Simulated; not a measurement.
# What other settings do to the phonons of InTe2 (built on the sites of a database entry of BiO2), part 2 of 2

Wanted: the effect of changed and faulty phonon settings on InTe2 (built on the sites of a database entry of BiO2).

DFT PBE+D3(BJ), scalar-relativistic, plane waves, PAW.

So far, highest frequency on the path or at a solved wavevector (cm⁻¹): step 3 (the dispersion) 103.

The structure was built from a prototype and need not be the compound's stable phase.

## Step 4: Test: another q mesh

The change under test: another q mesh. The response couples k to k + q. Against the base run the input also has a cap on SCF iterations.

Input file input.yaml:

```yaml
crystal:
  lattice:
    - [0.0, 3.6246535423, 3.6246535423]
    - [3.6246535423, 0.0, 3.6246535423]
    - [3.6246535423, 3.6246535423, 0.0]
  atoms:
    - { symbol: In, position: [0.0, 0.0, 0.0] }
    - { symbol: Te, position: [0.75, 0.75, 0.75] }
    - { symbol: Te, position: [0.25, 0.25, 0.25] }
kpoints:
  mp_grid: { grid: [12, 12, 12] }
hamiltonian:
  xc: pbe
  dispersion: d3bj
scf:
  occupations: { method: methfessel_paxton, width: 0.2 }
  max_iter: 70
output:
  eigenvalues: true
phonons:
  method: dfpt
  qmesh: [5, 5, 5]
  temperatures: { t_max: 1000, t_step: 50 }
  qpath:
    path:
      - [[0.0, 0.0, 0.0], [0.5, 0.0, 0.5], [0.625, 0.25, 0.625]]
      - [[0.375, 0.375, 0.75], [0.0, 0.0, 0.0], [0.5, 0.5, 0.5], [0.5, 0.25, 0.75], [0.5, 0.0, 0.5]]
    npoints: 10
```

On the command line:

```bash
> dft run input.yaml --threads 8 --pin off --max-ram 14336MiB --backend cpu --events-out ev --progress --plain --runs-dir out
```

Numbers of over 12 decimals in the logs are rounded to 6 here.

The program printed:

```text
Warning: the 12x12x12 k mesh does not hold 124 of the 125 requested q, among them q = (0, 0, 0.2) of phonons.qmesh (the mesh's divisions times q: (0, 0, 2.400000)), which it misses, and the deck smears. If the converged state has partly filled bands (fractional occupations, or a band filled at one k or k + q and empty at another: a metal; a gapped crystal whose smearing reaches a band edge, as Fermi-Dirac does for a gap under about twenty widths; or one whose k mesh leaves the Fermi level beyond a band edge at some k + q) the run will refuse this, after the SCF or at the pair pass of the first q whose k + q partners show such bands. [rest of the remark cut]
Warning: the 12x12x12 k mesh does not hold 124 of the 125 requested q, among them q = (0, 0, 0.2) of phonons.qmesh (the mesh's divisions times q: (0, 0, 2.400000)), which it misses. Where each spin channel of the converged state fills one whole number of bands, its own, at every k and k + q (a gapped crystal under scf.occupations.method: fixed, without spin polarisation, is such a state), the run solves such a q all  [...]
zone centre: on kpoints.mp_grid the ground state, and the responses unless they are solved on pairs of k-points, stand on 163 of the mesh's 1728 k-points, reduced under 8 symmetry operations, with k and −k counted as one. Each operation leaves every solved displacement unchanged or reverses it
Engine: dft, x86_64-unknown-linux-gnu
Pseudopotentials: kind: paw
Pseudopotential: In, paw, valence charge 13, recommended cutoff 420 eV (normal), In.paw
Pseudopotential: Te, paw, valence charge 16, recommended cutoff 420 eV (normal), Te.paw
Functional definition: PBE
  parameter kappa = 0.804
  parameter beta = 0.066725
  exchange = pbe_x(kappa = kappa, mu = beta*pi^2/3)
  correlation = pbe_c(beta = beta)
Crystal: 3 atoms, lattice volume = 95.242 Å³
Basis set: ecut = 420 eV (smoothed over ±3.0 %; plane waves to 437.0 eV, density to 1747.9 eV), 1989 PW (Γ), exchange–correlation on 72×72×72 points (8 copies of the dense FFT grid, shifted against one another)
Bands: 27, of which v1, the nominal top of the filled ones, is band 23 counted from 1 (22 counted from 0)
Symmetry: 48 space group operations
k-points: 163 of 1728 (irreducible under 8 space group operations, time reversal used)
Non-local potential: In, projectors of the file, l = 0: 2, l = 1: 2, l = 2: 2, l = 3: 2
Non-local potential: Te, projectors of the file, l = 0: 2, l = 1: 2, l = 2: 2, l = 3: 2
PAW form: soft (Blöchl's): semilocal exchange-correlation on the pseudo side does not see the compensation charge
PAW one-centre angular grid: In, 590 points (default); XC on 64 Gauss nodes
PAW one-centre angular grid: Te, 590 points (default); XC on 64 Gauss nodes
[...]
SCF iter   7: F=—  HF=-19558.430838 eV  |F-HF|=—  |Δ(HF+E_count)|=   4.53e-9  S|Δr|=    0.00e0  Δρ=2.89e-6  dr2=6.87e-9  ethr=2.32e-10  ⟨swp⟩=2.0  Hψ=6459  notcnv=0
SCF iter   8: F=—  HF=-19558.430838 eV  |F-HF|=—  |Δ(HF+E_count)|=   2.04e-9  S|Δr|=    0.00e0  Δρ=5.94e-7  dr2=3.04e-10  ethr=1.53e-11  ⟨swp⟩=2.0  Hψ=6349  notcnv=0
SCF iter   9: F=-19558.430838 eV  HF=-19558.430838 eV  |F-HF|=1.82e-11  |Δ(HF+E_count)|=  1.06e-10  S|Δr|=    0.00e0  Δρ=3.56e-8  dr2=1.13e-12  ethr=1.00e-12  ⟨swp⟩=5.1  Hψ=23547  notcnv=0
SCF 1 converged in 9 iterations: F = -19558.430838 eV  dr2 = 1.13e-12
[...]
phonons: the bands overlap, so this run is a metal and interpolates without the dipole-dipole term. If the crystal is really an insulator or semiconductor, its LO-TO splitting is missing
DFPT response loops at Γ: preconditioner auto → Kerker (q_TF=auto, 2.408 Å⁻¹) (partly filled bands, converged f_vac=0.067); β = 1.00, the filter's whole step (`scf.mixing.beta` (0.50) is not read by the response loops under this deck's `scf.mixing.preconditioner`; to damp them name `kerker` or `kerker_dos`, under which they read `scf.mixing.beta`, and type it under 1.00, their step now; both keys bind the ground state too); Broyden in place of MSR1
Step failed. What follows is not a result of the run: it is the report of the last solve that finished, which converged after 9 SCF iterations.
Free energy (F): -19558.430838 eV
Harris-Foulkes:  -19558.430838 eV  (|F-HF|=1.82e-11)
Internal energy: -19558.429188 eV  (E = F + TS)
E sigma→0 (E₀):  -19558.430425 eV
Entropy (-TS):   -0.001650 eV (-0.550 meV/atom)
Fermi energy:    8.902955 eV
--- Per-component energies (eV) ---
  E_band       = -560.545534
  E_kinetic    = 602.823380
  E_local      = -3752.255387  (includes V_loc(G=0)·N_el)
  E_nonlocal   = -253.436526
  E_hartree    = 2105.277129
  E_xc         = -463.464267
  E_vxc        = -306.868391  (∫ρ·V_xc dr)
  E_paw        = -13478.439316  (= ΣΔE_a)
  E_vpaw       = -1061.362707  (= ΣTr[D̂ρ^β])
  E_aug_tail   = -0.000098  (compensation charges beyond the density's cutoff)
  E_ewald      = -4317.769032
  E_disp       = -1.165070  (pairwise vdW)
  E_smearing   = -0.001650  (= −TS)
  E_closure    = -0.000000  (closes the sum)
  Σ components = -19558.430838   (vs F -19558.430838, Δ=0.00e0)
--- Band table (eV; the first three rows and the last of 163) ---
  k-point 0: bands = [... 19 lower, 6.1193, 6.7689, 7.8458, 7.8458, 7.8458, 10.8389, 10.8389, 10.8389]
  k-point 1: bands = [... 19 lower, 6.1009, 6.4431, 7.7893, 7.7893, 8.4478, 10.8991, 10.9108, 10.9108]
  k-point 2: bands = [... 19 lower, 6.0577, 6.3695, 7.6280, 7.6280, 9.2466, 11.1505, 11.1505, 11.2609]
  k-point 162: bands = [... 19 lower, 6.4200, 6.4200, 9.0157, 9.7319, 9.7320, 11.9101, 13.7801, 13.7801]
End of that report.
Error: the 12x12x12 k mesh cannot serve 124 of the 125 requested q, among them q = (0, 0, 0.2) of phonons.qmesh (the mesh's divisions times q: (0, 0, 2.400000)), which it misses, and this state has partly filled bands (fractional occupations, or a band filled at one k or k + q and empty at another: a metal; a gapped crystal whose smearing reaches a band edge, as Fermi-Dirac does for a gap under about twenty widths; or one whose k mesh leaves the Fermi level beyond a band edge at some k + q). For such a state the DFPT dynamical matrix is right only where every k + q is again a mesh point; [rest of the remark cut]
```

Elapsed: 6.1 s, on 8 threads of Intel Xeon Platinum 8488C (Sapphire Rapids), shared host; peak memory 1.5 GiB.

The run ended with an error after its SCF cycle had converged; no result of it is taken.

The fault put into the input: a q mesh that the k mesh doesn't hold.

## Step 5: Test: response accuracy low

The change under test: response accuracy low. The key sets when the response loops end. Against the base run the input also has a 2×2×2 q mesh.

input.yaml, as its differences from that of step 4:

```diff
@@ -16,3 +16,2 @@
   occupations: { method: methfessel_paxton, width: 0.2 }
-  max_iter: 70
 output:
@@ -21,3 +20,3 @@
   method: dfpt
-  qmesh: [5, 5, 5]
+  qmesh: [2, 2, 2]
   temperatures: { t_max: 1000, t_step: 50 }
@@ -28 +27,2 @@
     npoints: 10
+  response_accuracy: low
```

The program printed:

```text
[...]
Crystal: 3 atoms, lattice volume = 95.242 Å³
Basis set: ecut = 420 eV, 1837 PW (Γ), exchange–correlation on 72×72×72 points (8 copies of the dense FFT grid, shifted against one another)
Bands: 27, of which v1, the nominal top of the filled ones, is band 23 counted from 1 (22 counted from 0)
Symmetry: 48 space group operations
k-points: 72 of 1728
[...]
SCF iter   1: F=—  HF=-19558.434355 eV  |F-HF|=—  |Δ(HF+E_count)|=         —  Δρ=2.27e-3  dr2=1.13e-2  ethr=1.77e-3  ⟨swp⟩=5.9  Hψ=8157  notcnv=0
[...]
SCF iter   9: F=-19558.430834 eV  HF=-19558.430834 eV  |F-HF|=3.64e-12  |Δ(HF+E_count)|=  9.82e-11  S|Δr|=    0.00e0  Δρ=3.37e-8  dr2=9.62e-13  ethr=1.00e-12  ⟨swp⟩=5.2  Hψ=10462  notcnv=0
SCF 1 converged in 9 iterations: F = -19558.430834 eV  dr2 = 9.62e-13
[...]
SCF converged after 9 iterations
[...]
Free energy (F): -19558.430834 eV
[...]
Internal energy: -19558.429184 eV  (E = F + TS)
E sigma→0 (E₀):  -19558.430421 eV
Entropy (-TS):   -0.001650 eV (-0.550 meV/atom)
Fermi energy:    8.902955 eV
[...]
--- Band table (eV; the first three rows and the last of 72) ---
  k-point 0: bands = [... 19 lower, 6.1193, 6.7689, 7.8458, 7.8458, 7.8458, 10.8389, 10.8389, 10.8389]
  k-point 1: bands = [... 19 lower, 6.1009, 6.4431, 7.7893, 7.7893, 8.4478, 10.8991, 10.9108, 10.9108]
  k-point 2: bands = [... 19 lower, 6.0577, 6.3695, 7.6280, 7.6280, 9.2466, 11.1505, 11.1505, 11.2609]
  k-point 71: bands = [... 19 lower, 6.4200, 6.4200, 9.0157, 9.7319, 9.7320, 11.9101, 13.7801, 13.7801]
[...]
ASR residual: 3.652e-4 → 0.000e0 eV/Å²; symmetrization residual: 5.050e-4 eV/Å²
[...]
ASR residual per site (eV/Å²): 3.65e-4 2.46e-4 2.46e-4
  Γ frequencies (cm⁻¹): 0.00 0.00 0.00 38.93 38.93 38.93 88.92 88.92 88.92
--- Phonons (arbitrary-q DFPT): 3 irreducible q on the 2×2×2 mesh ---
[...]
interpolated dispersion: 62 rows × 9 modes
[...]
```

Wall time 73 s (8 threads); peak memory 3.2 GiB.

This step gave:

```yaml
sum_rule_residual_before_enforcement: 3.65e-4 eV/Å²
lowest_frequency_on_the_path: -89.16 cm⁻¹
highest_frequency_on_the_path_or_at_a_solved_wavevector: 103.1 cm⁻¹
```

Frequencies (cm⁻¹) solved at each irreducible wavevector; negative means imaginary. Frequencies by wavevector, by row:

```csv
q in reciprocal lattice units,star,mode 1,mode 2,mode 3,mode 4,mode 5,mode 6,mode 7,mode 8,mode 9
0 0 0,1,0,0,0,38.9,38.9,38.9,88.9,88.9,88.9
0 0 -0.5,4,-64.5,-41.6,-41.6,-36.4,42,42,88,88,89.5
0 -0.5 -0.5,3,-89.2,-62,-62,-31.2,-31.2,60.5,75.3,103.1,103.1
```

Patterns of degenerate modes are one choice out of their space. Modes at Γ, with each element's share of the kinetic energy:

```csv
mode,frequency (cm⁻¹),symmetry,In %,Te %
1,0.0,acoustic,31,69
2,0.0,acoustic,31,69
3,0.0,acoustic,31,69
4,38.9,T2g,0,100
5,38.9,T2g,0,100
6,38.9,T2g,0,100
7,88.9,T1u,69,31
8,88.9,T1u,69,31
9,88.9,T1u,69,31
```

With response accuracy low the modes at Γ move by less than 0.1 cm⁻¹.

## Step 6: Summary of results

```yaml
highest_optical_mode_at_the_zone_centre_no_lo_to_term_base: 88.9 cm⁻¹
lowest_optical_zone_centre_mode_base: 38.9 cm⁻¹
highest_optical_mode_at_the_zone_centre_no_lo_to_term_response_accuracy_low: 88.9 cm⁻¹
lowest_optical_zone_centre_mode_response_accuracy_low: 38.9 cm⁻¹
```

In words: With another q mesh the run ended with an error: a q mesh that the k mesh doesn't hold. With response accuracy low the modes at Γ move by less than 0.1 cm⁻¹. The base run itself has imaginary modes: it ran to its end, but the structure is not a minimum. With no gap, or one that is small against the smearing, the frequencies hang on the k mesh and the smearing, most of all near Kohn anomalies. The phonon runs are without spin polarisation, although the cell has an odd electron count. Spin-orbit coupling is left out, which can matter for the heavy elements here. In the phonons the program treats the change of the C6 weights of the dispersion term with coordination only in part. The starting cell was built on a prototype and not taken from a measurement, so the phase need not exist. These are harmonic frequencies at zero temperature: anharmonic shifts, linewidths and thermal expansion are left out.

[Logs are printed without paths, hosts, clocks, repeated set-up lines and the standing remarks that a program may print on its own settings, such as how far it seeks lower states.]

[Hosts, paths, dates, database ids (printed as entryN), source tags and the programs' standing remarks are cut or masked in the printed files.]
